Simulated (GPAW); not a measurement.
# A GW chain in GPAW: GeCl2 (2H monolayer), part 2 of 2

Aim: the G0W0 gap of GeCl2 (2H monolayer) on PBE, step by step.

GPAW 26.7.0; PBE and many-body steps on it, plane waves. Known limits of the many-body steps: not at the basis limit; no spin-orbit coupling.

So far. Step 3 (Ground state): The gap is indirect, with the least direct gap 0.10 eV higher. Step 4 (Empty states on the mesh, 9×9×1 mesh, 287 bands): On this mesh the gap is 3.016 eV.

### Step 5. Screening and self-energy, 9×9×1 mesh, 128 bands, screening to 48 eV

Now the one-shot GW correction: screening in the RPA, then the self-energy of the levels asked for.

This step: G0W0 on PBE, plane waves, PAW.

run.py

```python
import json
import numpy as np
from gpaw.mpi import world
from gpaw.response.g0w0 import G0W0

gw = G0W0('full.gpw',
    filename='gw',
    kpts=[0, 2, 6],
    bands=(7, 11),
    ecut=48,
    nbands=128,
    truncation='2D',
    integrate_gamma='sphere',
    q0_correction=True,
    frequencies={'type': 'nonlinear', 'domega0': 0.15, 'omega2': 15.0},
    eta=0.1,
    nblocksmax=True)
gw.calculate()
res = {mode: {k: v for k, v in r.items() if k != 'sigma_eskwn'}
       for mode, r in gw.all_results.items()}

if world.rank == 0:
    with open('result.json', 'w') as f:
        json.dump(res, f, default=lambda x: x.tolist())
```

Run with:

```console
$ mpirun -n 8 gpaw python run.py
```

Numbers of over 12 decimals in the logs are rounded to 6 here.

The program printed:

```text
Using integrator: PointIntegrator
NonLinearFrequencyDescriptor(from 0.000 to 62.662 eV, 154 points)
Nonperiodic BCs:  [False False  True]
Using integrator: PointIntegrator
NonLinearFrequencyDescriptor(from 0.000 to 62.662 eV, 154 points)
Nonperiodic BCs:  [False False  True]
Applying analytical 2D correction to W:
    Evaluating Gamma point contribution to W on a 15x15x1 grid
  ___  _ _ _
 |   || | | |
 | | || | | |
 |__ ||_____|
 |___|

BZ k-points: Symmetries present (total): 12

  [... matrices ...]
81 k-points: 9 x 9 x 1 Monkhorst-Pack grid
12 k-points in the irreducible part of the Brillouin zone
       k-points in crystal coordinates                weights
   0:     0.00000000    0.00000000    0.00000000          1/81
   1:     0.11111111    0.00000000    0.00000000          6/81
   2:     0.22222222   -0.11111111    0.00000000          6/81
   3:     0.22222222    0.00000000    0.00000000          6/81
   4:     0.33333333   -0.11111111    0.00000000         12/81
   5:     0.33333333    0.00000000    0.00000000          6/81
   6:     0.33333333    0.33333333    0.00000000          2/81
   7:     0.44444444   -0.22222222    0.00000000          6/81
   8:     0.44444444   -0.11111111    0.00000000         12/81
   9:     0.44444444    0.00000000    0.00000000          6/81
          ...
  11:     0.44444444    0.44444444    0.00000000          6/81

Distributing spins, k-points and bands (1 x 3 x 4) over 1 process
Number of blocks: 8

Quasi particle states:
k-points (IBZ indices): [0, 2, 6]
Band range: (7, 11)
  [... matrices ...]
Computational parameters:
Plane wave cut-off: 48 eV
Number of bands: 128
Coulomb cutoff: 2D
Broadening: 0.1 eV

fxc modes: GW
Kernel: RPA
Using full-frequency real axis integration
Summing all q:

Calculating screened Coulomb potential
2D Coulomb truncation
NonLinearFrequencyDescriptor(from 0.000 to 62.662 eV, 154 points)
Removing empty qpoint cache files...

Calculating chi0 body with:
    Ground state adapter containing:
    Number of spins: 1
    Number of kpoints: 81
    Number of irreducible kpoints: 12
    Number of completely occupied states: 9
    Number of partially occupied states: 9
    Occupied states memory: 3.84521484375 M / cpu

    Linear response parametrization:
    q_c: [0.0, 0.0, 0.0]
    Number of frequency points: 154
    Planewave cutoff: 48.0
    Number of bands: 128
    Number of planewaves: 123
    Broadening (eta): 0.1
    comm.size: 8
    kncomm.size: 1
    blockcomm.size: 8

    Memory estimate of potentially large arrays:
        chi0_wGG: 4.443867 M / cpu
Integrating chi0 body.

Symmetries of q_c:
    Direct symmetries (Uq -> q): 12
    Indirect symmetries (TUq -> q): 12
In total 24 allowed symmetries.

  [... matrices ...]
12 groups of equivalent kpoints. 85.185185% reduction.

Integral kind: spectral function
Integrating chi0 head and wings.

Symmetries of q_c:
    Direct symmetries (Uq -> q): 12
    Indirect symmetries (TUq -> q): 12
In total 24 allowed symmetries.

  [... matrices ...]
12 groups of equivalent kpoints. 85.185185% reduction.

Integral kind: spectral function wings

Calculating chi0 body with:
    Ground state adapter containing:
    Number of spins: 1
    Number of kpoints: 81
    Number of irreducible kpoints: 12
    Number of completely occupied states: 9
    Number of partially occupied states: 9
[... the further q-points ...]

Results:
f:      Occupation numbers
eps:     KS-eigenvalues [eV]
vxc:     KS vxc [eV]
exx:     Exact exchange [eV]
sigma:   Self-energies [eV]
dsigma:  Self-energy derivatives
Z:       Renormalization factors
qp:      QP-energies [eV]

k-point 0 (0): (0.000, 0.000, 0.000)                GW
band       f     eps     vxc     exx   sigma  dsigma       Z      qp
                                                                   GW
   7   1.000  -4.253 -17.027 -20.891   2.845  -0.369   0.731  -4.998
   8   1.000  -3.851 -16.026 -18.943   1.974  -0.336   0.749  -4.557
   9   0.000   0.175 -12.224  -8.064  -2.784  -0.250   0.800   1.275
  10   0.000   1.037 -13.037  -8.268  -3.067  -0.294   0.773   2.353

k-point 1 (2): (0.222, -0.111, 0.000)                GW
band       f     eps     vxc     exx   sigma  dsigma       Z      qp
                                                                   GW
   7   1.000  -4.415 -16.780 -20.716   2.868  -0.373   0.728  -5.193
   8   1.000  -3.295 -17.125 -19.901   1.974  -0.322   0.756  -3.902
   9   0.000   0.427 -12.541  -8.211  -2.835  -0.302   0.768   1.576
  10   0.000   0.974 -13.666  -9.222  -2.813  -0.288   0.776   2.240

k-point 2 (6): (0.333, 0.333, 0.000)                GW
band       f     eps     vxc     exx   sigma  dsigma       Z      qp
                                                                   GW
   7   1.000  -4.228 -16.729 -20.815   2.955  -0.372   0.729  -5.052
   8   1.000  -3.395 -16.785 -19.601   1.968  -0.324   0.755  -4.036
   9   0.000  -0.280 -13.015  -9.120  -2.420  -0.296   0.772   0.858
  10   0.000   1.733 -14.448  -9.561  -3.102  -0.330   0.752   3.075
```

It took 3.1 min on 8 MPI ranks of Intel Xeon Platinum 8375C at 2.90GHz (Ice Lake), shared host; peak memory 3.1 GiB.

Numbers from this step:

```
G0W0 gap on the points computed              : 4.760 eV
least direct G0W0 gap on the computed points : 4.894 eV
Z at the valence top                         : 0.7562
Z at the conduction bottom                   : 0.7719
starting gap on the mesh                     : 3.016 eV
k of the valence top                         : 0.2222, -0.1111, 0
k of the conduction bottom                   : 0.3333, 0.3333, 0
```

The gap on the mesh goes from 3.02 eV to 4.76 eV, a correction of +1.74 eV.

Limits: finite bands, cutoff and mesh; no spin-orbit coupling. v1 is the top filled band, c1 the lowest empty one. The levels before and after the correction (eV, zero at the valence-band top of each column):

```
           conduction bottom  valence top
Kohn-Sham               3.02         0.00
     G0W0               4.76         0.00
```

```
                         level  energy (eV)
Kohn-Sham  (0.222 -0.111 0) v2       -1.120
Kohn-Sham  (0.222 -0.111 0) v1        0.000
Kohn-Sham  (0.222 -0.111 0) c1        3.723
Kohn-Sham  (0.222 -0.111 0) c2        4.269
Kohn-Sham   (0.333 0.333 0) v2       -0.933
Kohn-Sham   (0.333 0.333 0) v1       -0.099
Kohn-Sham   (0.333 0.333 0) c1        3.016
Kohn-Sham   (0.333 0.333 0) c2        5.028
     G0W0  (0.222 -0.111 0) v2       -1.291
     G0W0  (0.222 -0.111 0) v1        0.000
     G0W0  (0.222 -0.111 0) c1        5.477
     G0W0  (0.222 -0.111 0) c2        6.142
     G0W0   (0.333 0.333 0) v2       -1.151
     G0W0   (0.333 0.333 0) v1       -0.134
     G0W0   (0.333 0.333 0) c1        4.760
     G0W0   (0.333 0.333 0) c2        6.976
```

### Step 6. Where the time went

Times are wall times on 8 MPI ranks of Intel Xeon Platinum 8375C at 2.90GHz (Ice Lake), shared host, good to a factor of about two.

```
                     step     time  share  memory (GiB)
               relaxation  1.7 min   26 %           1.7
             ground state     11 s    3 %           1.3
 empty states on the mesh     93 s   24 %           8.4
screening and self-energy  3.1 min   47 %           3.1
```

### Step 7. Outcome

| Item | Value |
| --- | --- |
| PBE gap | 3.02 eV, indirect |
| G0W0 gap on the mesh | 4.76 eV |
| GW settings | 9×9×1 mesh, 128 bands, screening to 48 eV, full frequency, Hilbert transform |
| known limits | not at the basis limit; no spin-orbit coupling |

What this shows: G0W0 moves the gap on the mesh from 3.02 eV to 4.76 eV (+1.74 eV), with Z of 0.76 and 0.77 at the edges. Only 3 of the mesh's irreducible points were corrected, so a valley elsewhere could overtake. The dearest step here is «screening and self-energy». Bands and cutoff are finite, so the gap is not at the basis limit. The miss can reach some tenths of an eV and take either sign; the mesh is an error of its own. These stock PAW sets were not made for GW; the filled d or f shell of Ge lies in the frozen core, which bears on start and correction. In the G0W0 run levels were corrected at 3 k points alone, so a gap called «on the mesh» is the least over those, and an edge elsewhere would be missed. The many-body steps are scalar-relativistic: spin-orbit coupling is not in them.

[Paths, hosts, dates, memory and timing lines, banners, echoed tables and standing remarks are left out of the program output.]

[Logs are printed without paths, hosts, clocks, repeated set-up lines and the standing remarks that a program may print on its own settings, such as how far it seeks lower states.]

[Runs of the session that timed out or met a known fault of the program may be left out.]

[Hosts, paths, dates, database ids (printed as entryN), source tags and the programs' standing remarks are cut or masked in the printed files.]
